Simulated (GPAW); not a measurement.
# A Fe chain with an O atom bridging one bond: relaxation, then transmission at several levels, part 2 of 3

How well does a Fe chain with an O atom bridging one bond conduct once its atoms have relaxed, and how much do cheaper levels lose?

GPAW 26.7.0; GPAW LCAO, PAW setups; relaxation of the junction within the symmetry of its start, lead ends held (the session's first sound run).

So far, conductance (G₀): step 3 (GPAW, dzp) 1.79.

### Step 4. Single-zeta polarised basis

Level of this step: GPAW LCAO, PAW setups; Landauer transmission from Green's functions with principal layers (ASE), zero bias (GPAW).

The second zeta is dropped, the polarisation orbitals stay.

Input file run.py:

```python
import json
import numpy as np
from ase import Atoms
from ase.transport.calculators import TransportCalculator
from gpaw import GPAW, FermiDirac
from gpaw.lcao.tools import get_lcao_hamiltonian
from scipy.linalg import eigh

# The junction with lead layers at both ends, along the third cell vector
device = Atoms(
    ['Fe', 'Fe', 'Fe', 'Fe', 'Fe', 'Fe', 'O', 'Fe', 'Fe', 'Fe', 'Fe', 'Fe', 'Fe'],
    positions=[
        [4.50000, 4.50000, 1.13000],
        [4.50000, 4.50000, 3.39000],
        [4.50000, 4.50000, 5.65000],
        [4.50000, 4.50000, 7.91000],
        [4.50000, 4.50000, 10.17000],
        [4.37877, 4.50000, 12.43755],
        [5.71750, 4.50000, 13.66000],
        [4.37877, 4.50000, 14.88245],
        [4.50000, 4.50000, 17.15000],
        [4.50000, 4.50000, 19.41000],
        [4.50000, 4.50000, 21.67000],
        [4.50000, 4.50000, 23.93000],
        [4.50000, 4.50000, 26.19000]],
    cell=[[9.0, 0.0, 0.0], [0.0, 9.0, 0.0], [0.0, 0.0, 27.32]],
    pbc=True,
    magmoms=[3.0, 3.0, 3.0, 3.0, 3.0, 3.0, 0.0, 3.0, 3.0, 3.0, 3.0, 3.0, 3.0])

# One principal layer of the lead: the first 3 atoms of the device
lead = Atoms(
    ['Fe', 'Fe', 'Fe'],
    positions=[
        [4.50000, 4.50000, 1.13000],
        [4.50000, 4.50000, 3.39000],
        [4.50000, 4.50000, 5.65000]],
    cell=[[9.0, 0.0, 0.0], [0.0, 9.0, 0.0], [0.0, 0.0, 6.78]],
    pbc=True,
    magmoms=[3.0, 3.0, 3.0])

settings = dict(mode='lcao', basis='szp(dzp)', xc='PBE', h=0.18,
                occupations=FermiDirac(0.1), maxiter=250,
                mixer=dict(beta=0.05, nmaxold=8, weight=100.0),
                convergence=dict(density=0.0001))
energies = np.arange(-2, 2 + 1e-9, 0.025)
eta = 0.0001
n1, n2 = 1, 1
# k and -k transmit alike, so half of the mesh across the current serves
mesh = [(i, j) for i in range(n1) for j in range(n2) if (i, j) <= (-i % n1, -j % n2)]
weights = np.array([1 if (i, j) == (-i % n1, -j % n2) else 2 for i, j in mesh]) / (n1 * n2)


def ground_state(atoms, size, txt):
    atoms.calc = GPAW(kpts={'size': size, 'gamma': True}, symmetry={'tolerance': 1e-3}, txt=txt, **settings)
    atoms.get_potential_energy()
    return atoms.calc.get_fermi_level()


def blocks(atoms, fermi, points, nz, cells):
    """H - E_F S and S between cell 0 and the cells above it, at each point across the current."""
    kz = np.arange(nz) / nz
    calc = atoms.calc.fixed_density(kpts=[(*k, z) for k in points for z in kz], symmetry='off', txt=None)
    H, S = get_lcao_hamiltonian(calc)
    H = (H - fermi * S).reshape(len(H), len(points), nz, *S.shape[1:])
    S = S.reshape(H.shape[1:])
    phases = [np.exp(-2j * np.pi * kz * R) / nz for R in cells]
    return [(np.einsum('skzij,z->ksij', H, p), np.einsum('kzij,z->kij', S, p)) for p in phases]


def pair(a, b):
    return np.block([[a, b], [b.T.conj(), a]])


def count_channels(h, s, cells, nk=240):
    """Half the number of times that the lead's bands cross each energy, unfolded to its shortest repeat."""
    b = len(h) // cells
    bands = []
    for k in (np.arange(nk + 1) + 0.5) / nk:
        hk, sk = h[:b, :b].copy(), s[:b, :b].copy()
        for R in range(1, cells):
            phase, block = np.exp(2j * np.pi * k * R), slice(R * b, (R + 1) * b)
            hk += h[:b, block] * phase + (h[:b, block] * phase).T.conj()
            sk += s[:b, block] * phase + (s[:b, block] * phase).T.conj()
        w, u = eigh(sk)
        x = u[:, w > 1e-5] / w[w > 1e-5]**0.5  # drop near-dependent combinations
        bands.append(np.r_[eigh(x.T.conj() @ hk @ x, eigvals_only=True), [1e9] * (w <= 1e-5).sum()])
    below = np.array(bands)[:, :, None] < energies
    return (below[1:] != below[:-1]).sum((0, 1)) / 2


fermi_lead = ground_state(lead, (1, 1, 17), 'lead.txt')
fermi_device = ground_state(device, (1, 1, 3), 'device.txt')
T, channels, eigen, tail, misfit, shifts = [], [], [], 0.0, 0.0, []
for first in range(0, len(mesh), 328):
    points = [(i / n1, j / n2) for i, j in mesh[first:first + 328]]
    (H0k, S0k), (H1k, S1k), (H2k, _) = blocks(lead, fermi_lead, points, 5, range(3))
    [(Hk, Sk)] = blocks(device, fermi_device, points, 2, [0])
    tail = max(tail, abs(H2k).max())
    for H0, S0, H1, S1, H, S in zip(H0k, S0k, H1k, S1k, Hk, Sk):
        n = len(S0)
        # Shift the lead onto the potential of the device's first layer
        shift = ((H[:, 0, 0] - H0[:, 0, 0]) / S0[0, 0]).real.mean()
        shifts.append(shift)
        misfit = max(misfit, abs(H[:, :n, :n] - H0 - shift * S0).max())
        Tk, Ck, Ek = [], [], []
        for s in range(len(H)):
            t = s % len(H0)  # a lead without moments serves both spins
            h1, s1 = pair(H0[t] + shift * S0, H1[t] + shift * S1), pair(S0, S1)
            leads = dict(h1=h1, s1=s1, energies=energies, eta=eta, eta1=eta, eta2=eta)
            calc = TransportCalculator(h=H[s], s=S, eigenchannels=3, **leads)
            Tk.append(calc.get_transmission())
            Ek.append(np.sort(calc.eigenchannels_ne, axis=0)[::-1])
            Ck.append(count_channels(h1, s1, 6))
        T.append(Tk)
        channels.append(Ck)
        eigen.append(Ek)
T, channels = np.array(T), np.array(channels)
mean, open_channels = np.einsum('kse,k->se', T, weights), np.einsum('kse,k->se', channels, weights)

print(f'basis functions: device {len(S)}, principal layer {n}')
print(f'Fermi level: lead {fermi_lead:.4f} eV, device {fermi_device:.4f} eV; lead shifted by {np.mean(shifts):.4f} eV')
print(f'largest coupling past the next layer {tail:.2e} eV, largest misfit of the first layer {misfit:.3f} eV')
print('  E-E_F (eV)   ' + 'T up        T down      channels up  channels down')
for e, t, c in zip(energies, mean.T, open_channels.T):
    print(f'{e:10.3f}  ', *[f'{x:11.4e}' for x in t], *[f'{x:9.4f}' for x in c])

kT = 8.617333e-5 * 300
fine = np.linspace(energies[0], energies[-1], 4001)
both = np.exp(np.interp(fine, energies, np.log(np.maximum(mean.sum(0) * 2 / len(mean), 1e-30))))
fermi = lambda mu: 1 / (1 + np.exp(np.clip((fine - mu) / kT, -200, 200)))
slope = fermi(0) * (1 - fermi(0)) / kT
G = np.trapezoid(both * slope, fine) / 2
seebeck = -np.trapezoid(both * slope * fine, fine) / (2 * G * 300) * 1e6
print(f'conductance at 300 K: {G:.5g} G0 a cell; thermopower {seebeck:.4g} uV/K')
bias = [0.1, 0.2, 0.5, 1.0, 1.5, 2.0]
current = [38.74 * np.trapezoid(both * (fermi(V / 2) - fermi(-V / 2)), fine) for V in bias]
for V, I in zip(bias, current):
    print(f'current from the zero-bias T(E) at {V} V: {I:.5g} uA')
zero = abs(energies).argmin()
json.dump(dict(energies=energies.tolist(), T=mean.tolist(), channels=open_channels.tolist(), G=G, seebeck=seebeck,
               bias=bias, current=current, tail=tail, misfit=misfit, shift=np.mean(shifts), n_device=len(S), n_lead=n,
               fermi=[fermi_lead, fermi_device], energy=device.get_potential_energy(),
               moments=device.get_magnetic_moments().tolist(), mesh=mesh, weights=weights.tolist(),
               T_k=T[:, :, zero].tolist(), eigen=np.array(eigen[0]).tolist()), open('result.json', 'w'))
```

Started as:

```bash
OMP_NUM_THREADS=1 OPENBLAS_NUM_THREADS=1 python run.py
```

Output:

```text
basis functions: device 117, principal layer 27
Fermi level: lead -0.0826 eV, device -0.2512 eV; lead shifted by 0.0112 eV
largest coupling past the next layer 5.85e-05 eV, largest misfit of the first layer 0.027 eV
  E-E_F (eV)   T up        T down      [channel counts left out]
    -2.000    3.0135e+00  8.5271e-01
    -1.975    3.0168e+00  8.6280e-01
    -1.950    3.0176e+00  8.7255e-01
    -1.925    3.0112e+00  8.8194e-01
    -1.900    3.0045e+00  8.9098e-01
    -1.875    2.9942e+00  8.9966e-01
    -1.850    2.9810e+00  9.0799e-01
    -1.825    2.9653e+00  9.1595e-01
    -1.800    2.9477e+00  9.2355e-01
    -1.775    2.9285e+00  9.3079e-01
    -1.750    2.9084e+00  9.3767e-01
    -1.725    2.8879e+00  9.4419e-01
    -1.700    2.8675e+00  9.5036e-01
    -1.675    2.8475e+00  9.5616e-01
    -1.650    2.8284e+00  9.6161e-01
    -1.625    2.8103e+00  9.6670e-01
[...]
1.825    3.0435e-01  1.0378e+00
     1.850    3.1619e-01  1.0377e+00
     1.875    3.2804e-01  1.0358e+00
     1.900    3.3988e-01  1.0314e+00
     1.925    3.5170e-01  1.0238e+00
     1.950    3.6349e-01  1.0126e+00
     1.975    3.7522e-01  9.9766e-01
     2.000    3.8689e-01  9.7813e-01
conductance at 300 K: 1.8639 G0 a cell; thermopower 0.5105 uV/K
current from the zero-bias T(E) at 0.1 V: 14.428 uA
current from the zero-bias T(E) at 0.2 V: 28.787 uA
current from the zero-bias T(E) at 0.5 V: 72.72 uA
current from the zero-bias T(E) at 1.0 V: 142.27 uA
current from the zero-bias T(E) at 1.5 V: 203.19 uA
current from the zero-bias T(E) at 2.0 V: 255.18 uA
```

Elapsed: 3.1 min, on 1 thread of Arm Neoverse V1, shared host; peak memory 1.6 GiB.

This step gave:

| Property | Result |
| --- | --- |
| conductance | 1.864 G₀ |
| largest coupling past the next principal layer | 5.85e-5 eV |
| largest misfit of the first principal layer | 0.02660 eV |
| shift that aligns the lead | 0.01123 eV |
| basis functions of the junction | 117 |
| basis functions of a principal layer | 27 |
| transmission at the Fermi level, spin up | 0.9987 |
| transmission at the Fermi level, spin down | 2.739 |

Each spin. Transmission, zone mean against energy, zero at the Fermi level:

```
energy (eV)  T, spin up  T, spin down
     -2.000        3.01         0.853
     -1.900        3.00         0.891
     -1.800        2.95         0.924
     -1.700        2.87         0.950
     -1.600        2.79         0.971
     -1.500        2.73         0.987
     -1.400        2.54         0.996
     -1.300        2.25         0.999
     -1.200        2.11         0.992
     -1.100        1.57         0.952
     -1.000       0.963          1.25
     -0.900       0.949          1.52
     -0.800       0.938          1.84
     -0.700       0.929          2.11
     -0.600       0.922          2.33
     -0.500       0.919          2.50
     -0.400       0.922          2.64
     -0.300       0.931          2.71
     -0.200       0.950          2.74
     -0.100       0.977          2.75
      0.000       0.999          2.74
      0.100       0.957          2.69
      0.200       0.746          3.44
      0.300       0.407          3.45
      0.400       0.167          3.29
      0.500      0.0648          3.29
      0.600      0.0290          3.14
      0.700      0.0179          2.91
      0.800      0.0164          2.78
      0.900      0.0203          2.83
      1.000      0.0292          2.74
      1.100      0.0434          2.49
      1.200      0.0636          2.16
      1.300      0.0899          1.79
      1.400       0.122          1.44
      1.500       0.159          1.20
      1.600       0.201          1.08
      1.700       0.246          1.04
      1.800       0.293          1.04
      1.900       0.340          1.03
      2.000       0.387         0.978
```

Not self-consistent under bias; the bias window is split evenly. The current through one cell, from the zero-bias transmission by bias:

```
bias (V)  current through one cell, from the zero-bias transmission (μA)
   0.100                                                            14.4
   0.200                                                            28.8
   0.500                                                            72.7
   1.000                                                             142
   1.500                                                             203
   2.000                                                             255
```

Transmission of the three most open eigenchannels against energy, zero at the Fermi level:

```
energy (eV)  channel 1 up  channel 2 up  channel 3 up  channel 1 down  channel 2 down  channel 3 down
     -2.000         0.997         0.989         0.823           0.853               0               0
     -1.800         0.991         0.977         0.814           0.924               0               0
     -1.600         0.989         0.964         0.746           0.971               0               0
     -1.400         0.981         0.952         0.606           0.996               0               0
     -1.200         0.996         0.989         0.120           0.992         1.5e-12               0
     -1.000         0.963        6.6e-9       4.8e-11           0.986           0.161          0.0725
     -0.800         0.938             0             0           0.997           0.506           0.175
     -0.600         0.922             0             0           0.998           0.748           0.380
     -0.400         0.922             0             0           0.990           0.830           0.621
     -0.200         0.950             0             0           0.975           0.816           0.793
      0.000         0.999             0             0           0.983           0.901           0.733
      0.200         0.746             0             0           0.873           0.722           0.666
      0.400         0.167             0             0           0.973           0.835           0.729
      0.600        0.0290             0             0           0.879           0.864           0.847
      0.800        0.0164             0             0           0.989           0.891           0.876
      1.000        0.0292             0             0           0.998           0.891           0.849
      1.200        0.0636             0             0           0.994           0.635           0.533
      1.400         0.122             0             0           0.989           0.243           0.205
      1.600         0.201             0             0           0.992          0.0831         0.00418
      1.800         0.293             0             0           0.994          0.0279          0.0154
      2.000         0.387             0             0           0.964          0.0140          2.6e-4
```

Site moment by atom:

```
atom  site moment (μB)
 Fe1              3.19
 Fe2              3.19
 Fe3              3.19
 Fe4              3.20
 Fe5              3.16
 Fe6              2.78
  O7              0.07
 Fe8              2.78
 Fe9              3.16
Fe10              3.20
Fe11              3.19
Fe12              3.19
Fe13              3.19
```

The conductance, 1.86 G₀, lies 3.9 % above that of the dzp run.

### Step 5. GPAW, sz: basis = "sz(dzp)"

One function for each valence shell of the setup, as for a first survey of a large system.

run.py: that of step 4 with these lines changed.

```diff
@@ -40,3 +40,3 @@
 
-settings = dict(mode='lcao', basis='szp(dzp)', xc='PBE', h=0.18,
+settings = dict(mode='lcao', basis='sz(dzp)', xc='PBE', h=0.18,
                 occupations=FermiDirac(0.1), maxiter=250,
```

Output:

```text
basis functions: device 76, principal layer 18
Fermi level: lead 0.2384 eV, device 0.0552 eV; lead shifted by 0.0116 eV
largest coupling past the next layer 5.86e-05 eV, largest misfit of the first layer 0.050 eV
  E-E_F (eV)   T up        T down      [channel counts left out]
    -2.000    2.7483e+00  9.4879e-01
    -1.975    2.7574e+00  9.5495e-01
    -1.950    2.7673e+00  9.6071e-01
[...]
1.975    2.1442e-01  1.0038e+00
     2.000    2.3224e-01  9.9895e-01
conductance at 300 K: 1.6831 G0 a cell; thermopower -4.082 uV/K
current from the zero-bias T(E) at 0.1 V: 13.046 uA
current from the zero-bias T(E) at 0.2 V: 26.211 uA
current from the zero-bias T(E) at 0.5 V: 68.824 uA
current from the zero-bias T(E) at 1.0 V: 142.82 uA
current from the zero-bias T(E) at 1.5 V: 205.75 uA
current from the zero-bias T(E) at 2.0 V: 259.45 uA
```

Wall time 2.3 min (1 thread); peak memory 1.5 GiB.

This step gave:

```
conductance                                    : 1.683 G₀
largest coupling past the next principal layer : 5.86e-5 eV
largest misfit of the first principal layer    : 0.05016 eV
shift that aligns the lead                     : 0.01161 eV
basis functions of the junction                : 76
basis functions of a principal layer           : 18
transmission at the Fermi level, spin up       : 0.9634
transmission at the Fermi level, spin down     : 2.406
```

The conductance, 1.68 G₀, lies 6.1 % below that of the dzp run.

### Step 6. RPBE in the dzp basis: xc = "RPBE"

Back in the dzp basis, the functional changes from PBE to RPBE, to set the spread between functionals beside that between bases.

run.py: that of step 5 with these lines changed.

```diff
@@ -40,3 +40,3 @@
 
-settings = dict(mode='lcao', basis='sz(dzp)', xc='PBE', h=0.18,
+settings = dict(mode='lcao', basis='dzp', xc='RPBE', h=0.18,
                 occupations=FermiDirac(0.1), maxiter=250,
```

Output:

```text
basis functions: device 193, principal layer 45
Fermi level: lead -1.5513 eV, device -1.6651 eV; lead shifted by 0.0193 eV
largest coupling past the next layer 6.24e-05 eV, largest misfit of the first layer 0.185 eV
  E-E_F (eV)   T up        T down      channels up  channels down
    -2.000    2.9291e+00  6.4073e-01    4.0000    1.0000
    -1.975    2.9198e+00  6.6210e-01    4.0000    1.0000
    -1.950    2.9090e+00  6.8314e-01    4.0000    1.0000
[...]
1.975    4.1121e-01  7.9461e-01    1.0000    1.0000
     2.000    4.2337e-01  7.8646e-01    1.0000    1.0000
conductance at 300 K: 1.7406 G0 a cell; thermopower 5.545 uV/K
current from the zero-bias T(E) at 0.1 V: 13.476 uA
current from the zero-bias T(E) at 0.2 V: 26.893 uA
current from the zero-bias T(E) at 0.5 V: 67.073 uA
current from the zero-bias T(E) at 1.0 V: 137.41 uA
current from the zero-bias T(E) at 1.5 V: 196.86 uA
current from the zero-bias T(E) at 2.0 V: 247.02 uA
```

Elapsed: 6.9 min, on 1 thread; peak memory 1.6 GiB.

This step gave:

- conductance: 1.741 G₀
- largest coupling past the next principal layer: 6.24e-5 eV
- largest misfit of the first principal layer: 0.1852 eV
- shift that aligns the lead: 0.01926 eV
- basis functions of the junction: 193
- basis functions of a principal layer: 45
- transmission at the Fermi level, spin up: 0.6346
- lead channels, spin up: 1
- transmission at the Fermi level, spin down: 2.852
- lead channels, spin down: 4

Each spin. Table of transmission, zone mean by energy, zero at the Fermi level:

```
energy (eV)  T, spin up  T, spin down
     -2.000        2.93         0.641
     -1.900        2.88         0.724
     -1.800        2.80         0.800
     -1.700        2.70         0.867
     -1.600        2.57         0.922
     -1.500        2.44         0.964
     -1.400        2.31         0.992
     -1.300        2.11         0.993
     -1.200        1.73          1.08
     -1.100       0.928          1.17
     -1.000       0.924          1.24
     -0.900       0.926          1.44
     -0.800       0.933          1.68
     -0.700       0.944          1.94
     -0.600       0.959          2.18
     -0.500       0.982          2.39
     -0.400       0.995          2.58
     -0.300       0.996          2.72
     -0.200       0.955          2.83
     -0.100       0.835          2.87
      0.000       0.635          2.85
      0.100       0.417          2.82
      0.200       0.249          3.12
      0.300       0.147          3.42
      0.400      0.0912          3.58
      0.500      0.0627          3.63
      0.600      0.0494          2.97
      0.700      0.0448          2.70
      0.800      0.0461          2.74
      0.900      0.0523          2.82
      1.000      0.0631          2.77
      1.100      0.0787          2.61
      1.200      0.0994          2.38
      1.300       0.125          2.06
      1.400       0.157          1.73
      1.500       0.193          1.45
      1.600       0.234          1.20
      1.700       0.279          1.06
      1.800       0.326         1.000
      1.900       0.375         0.852
      2.000       0.423         0.786
```

The conductance, 1.74 G₀, lies 2.9 % below that of the dzp run.

(Part 2 of 3 ends here.)

[Logs are printed without paths, hosts, clocks, repeated set-up lines and the standing remarks that a program may print on its own settings, such as how far it seeks lower states.]

[Hosts, paths, dates, database ids (printed as entryN), source tags and the programs' standing remarks are cut or masked in the printed files.]
